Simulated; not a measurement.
# Gaps and forces of glassy 77ZrO2-23SiO2 (mol %) (90 atoms) up the ladder of functionals, part 4 of 4

What does exact exchange change in glassy 77ZrO2-23SiO2 (mol %) (90 atoms)?

Kohn-Sham DFT, PBE, PAW (set soft_2), plane waves.

The cell: 23 Zr, 7 Si and 60 O. The quench rate of 50 K/ps is orders of magnitude faster than experiment. The starting topology of bonds comes from the classical model. Only the Γ point is sampled, in a cell whose shortest periodic width is 11 Å.

So far. Step 8 (Functional B3LYP): Forces differ from the reference by 139 meV/Å r.m.s., 18 % of their size; the pressure by -1.0 GPa and the gap by +1.8 eV. It took 4 min and 24 cycles; the reference's time can't be set against it, since the two runs asked for unlike analyses. Step 9 (A run with a doubtful setting): The fault in the input: tetrahedra on support functions (support_functions.accuracy = "low" and scf.occupations.method = "tetrahedron"). The fix is to go back to the occupations of the reference.

### 11. The reference in detail (continued)

Valence density in the bc plane at fractional x = 0.084, with atoms of Zr and Si and O within 0.2 Å of it. It is the smooth field of the valence electrons, not physical close to the nuclei.

Ten steps, logarithmic in the rise over the least value, from '0' (0.0 e/Å³) to '9' (6.7 e/Å³), each cell a mean:
```
113588753356653223321124442111
112345432123321111110111111011
332233211111110000001121110123
764322222221100000012333211246
986322356542100000013454322469
985322579963100000012455443468
653112589974110110012334454345
221001367753112332111123444222
000000123322123554311123443211
000000011111124665321135775310
100000012222123554311247997421
211000124553212332110136887532
332100135765211111000023565333
432111235664210000000001233223
322111223442100011110001244433
211223322211000122221112467753
222344321000000134432113689863
224555321000001134455423589863
334554311000111124677643456644
764433211111222224688753233467
886322111234433223577644544588
886444322467764334444457886688
765578753588875345432368996567
434699864578875345432257875334
```
Columns run along b (10.6 Å), rows up along c (10.6 Å). Atoms in or near the plane, at fractional coordinates: Zr at (0.99, 0.11), Si at (0.92, 0.43), O at (0.28, 0.73), O at (0.17, 0.01), O at (0.81, 0.05), O at (0.87, 0.29), O at (0.00, 0.79).

Forces differ by site in this geometry: O atoms with 2 neighbours bear 1.7 eV/Å on average, against 0.69 eV/Å for those with 3. Mean Löwdin charges: O -0.70, Si +1.70, Zr +1.49 e (they miss 0.60 % of the electrons, so they add up to more than the cell's charge). The largest share in the top eV of filled states is O p (94 % of the projected weight), and in the lowest eV of empty states Zr d (84 % of the projected weight).

### 12. Local order

These statistics describe the geometry on which the runs were made.

Density 4.60 g/cm³, 13.05 Å³ an atom.

g(r), total and by pair (bins of 0.2 Å):

| r (Å) | total | O-O | O-Zr | O-Si | Zr-Zr | Zr-Si | Si-Si |
| --- | --- | --- | --- | --- | --- | --- | --- |
| 1.50 | 0.52 | 0.00 | 0.00 | 5.00 | 0.00 | 0.00 | 0.00 |
| 1.70 | 0.72 | 0.00 | 0.00 | 6.90 | 0.00 | 0.00 | 0.00 |
| 1.90 | 0.06 | 0.00 | 0.17 | 0.00 | 0.00 | 0.00 | 0.00 |
| 2.10 | 3.00 | 0.00 | 8.84 | 0.00 | 0.00 | 0.00 | 0.00 |
| 2.30 | 0.38 | 0.00 | 1.12 | 0.00 | 0.00 | 0.00 | 0.00 |
| 2.50 | 0.67 | 1.30 | 0.28 | 0.00 | 0.00 | 0.00 | 0.00 |
| 2.70 | 1.26 | 2.72 | 0.14 | 0.00 | 0.00 | 0.00 | 0.00 |
| 2.90 | 1.00 | 2.02 | 0.24 | 0.13 | 0.00 | 0.35 | 0.00 |
| 3.10 | 0.94 | 1.67 | 0.11 | 0.36 | 1.08 | 0.60 | 4.04 |
| 3.30 | 0.84 | 1.03 | 0.24 | 0.63 | 2.11 | 2.41 | 0.00 |
| 3.50 | 0.99 | 0.68 | 0.61 | 1.45 | 2.59 | 4.08 | 0.00 |
| 3.70 | 0.95 | 0.62 | 0.96 | 1.15 | 2.46 | 1.73 | 0.00 |
| 3.90 | 1.02 | 0.68 | 1.06 | 2.12 | 1.77 | 0.38 | 1.21 |
| 4.10 | 1.01 | 0.88 | 1.19 | 1.33 | 0.96 | 0.18 | 1.09 |
| 4.30 | 0.97 | 0.71 | 1.28 | 1.39 | 0.57 | 0.31 | 4.06 |
| 4.50 | 1.16 | 0.82 | 1.77 | 1.11 | 0.35 | 1.28 | 0.00 |
| 4.70 | 1.03 | 0.81 | 1.49 | 0.71 | 0.56 | 0.92 | 1.73 |
| 4.90 | 1.05 | 1.16 | 1.25 | 0.51 | 0.44 | 0.60 | 0.00 |
| 5.10 | 1.08 | 1.22 | 0.93 | 0.94 | 0.88 | 1.45 | 1.50 |

Bonds by pair of elements; cutoffs follow the first minimum of g(r), held within bounds set by covalent radii, and pairs that aren't listed don't count as bonded:

```csv
pair A-B,cutoff (Å),bonds,mean length (Å),spread (Å),shortest (Å),B about A,A about B
O-Zr,2.82,143,2.15,0.122,1.99,2.38,6.22
O-Si,2.12,28,1.62,0.049,1.51,0.467,4
```

How many atoms have how many bonded neighbours:

| element | mean | 2 | 3 | 4 | 5 | 6 | 7 |
| --- | --- | --- | --- | --- | --- | --- | --- |
| O | 2.85 | 14 | 41 | 5 | 0 | 0 | 0 |
| Si | 4 | 0 | 0 | 7 | 0 | 0 | 0 |
| Zr | 6.22 | 0 | 0 | 0 | 2 | 14 | 7 |

For some of the pairs, g(r) has its first main peak near 2.7 Å (O-O), 2.1 Å (O-Zr), 1.6 Å (O-Si) and 3.5 Å (Zr-Si). Counting bonds as in the table, 68 % of O atoms have 3, all Si atoms have 4 and 61 % of Zr atoms have 6 bonded neighbours.

A closer look about O62, which has 2 bonded neighbours where the commonest count for O is 3: 8 atoms, nearest first, numbered in the order of the input, with positions taken from that point.

```
atom      x      y      z  distance (Å)  bonds  Löwdin charge (e)     Fx     Fy  Fz (eV/Å)
 O62   0.00   0.00   0.00          0.00      2              -0.75   1.48   0.28      -0.95
Si27  -1.28  -0.01   0.96          1.60      4               1.67  -0.18  -0.05       0.28
 Zr8   1.96  -0.48  -0.34          2.04      5               1.51   0.22   0.68      -1.41
 O88  -2.29   1.08   0.24          2.54      3              -0.73  -0.49   0.53      -0.11
 O79  -1.90  -1.44   1.11          2.63      2              -0.79  -0.81  -1.83       0.09
 O31  -0.20   2.67   0.27          2.69      3              -0.65  -0.25   0.64       0.29
 O53  -0.91   0.44   2.51          2.71      3              -0.73   0.17   0.35       0.44
 O36   1.24  -2.45   0.18          2.75      3              -0.69  -0.07   0.07      -0.01
```

The column of bonds counts only the pairs O-Zr within 2.82 Å, O-Si within 2.12 Å; other neighbours, such as metal atoms beside each other in a compound, aren't counted, and periodic images can show an atom twice.

### 13. Results

| Item | Value |
| --- | --- |
| free energy per atom | -1498.3820 eV/atom |
| pressure | 1.975 GPa |
| r.m.s. force component | 0.759 eV/Å |
| gap (highest filled to lowest empty level) | 3.197 eV |
| wall time of the 7 DFT runs | 13 min |

**Reading.** In order of size, the gap is 3.14 eV (LDA), 3.17 eV (PBEsol), 3.20 eV (PBE), 3.62 eV (r2SCAN), 4.71 eV (HSE06), 5.03 eV (B3LYP) and 5.49 eV (PBE0). Among the changes of functional, dispersion, potentials or spin set against this reference, functional B3LYP moves the forces most, by 139 meV/Å r.m.s. (18 %). The gap changes by +1.51 eV with HSE06.

Between filled and empty levels lie 3.20 eV (at Γ alone); a semilocal functional tends to put such gaps too low. In a disordered cell it changes from sample to sample, and tail or defect levels can set it. Forces differ by site in this geometry: O atoms with 2 neighbours bear 1.7 eV/Å on average, against 0.69 eV/Å for those with 3. Counting bonds as in the table, 68 % of O atoms have 3, all Si atoms have 4 and 61 % of Zr atoms have 6 bonded neighbours.

**Limits.** The geometry was minimised with a classical potential after classical dynamics and isn't relaxed at this level: its force components are 0.76 eV/Å r.m.s. The pressure of 2.0 GPa belongs to a cell and atoms that aren't relaxed at this level.

Measured cost of this study's runs, whether or not they are used above (SCF and DOS, Zr23Si7O60, 90 atoms, k-mesh 1×1×1), all on 4 threads of Intel Xeon Platinum 8488C (Sapphire Rapids), shared host:

| level | cutoff | wall time |
| --- | --- | --- |
| PBE | 420 eV | 15 s |
| HSE06 | 420 eV | 3.5 min |
| r2SCAN | 500 eV | 30 s |
| LDA | 420 eV | 12 s |
| PBE0 | 420 eV | 4 min |
| PBEsol | 420 eV | 14 s |
| B3LYP | 420 eV | 4 min |

[Logs are printed without paths, hosts, clocks, repeated set-up lines and the standing remarks that a program may print on its own settings, such as how far it seeks lower states.]

[Hosts, paths, dates, database ids (printed as entryN), source tags and the programs' standing remarks are cut or masked in the printed files.]
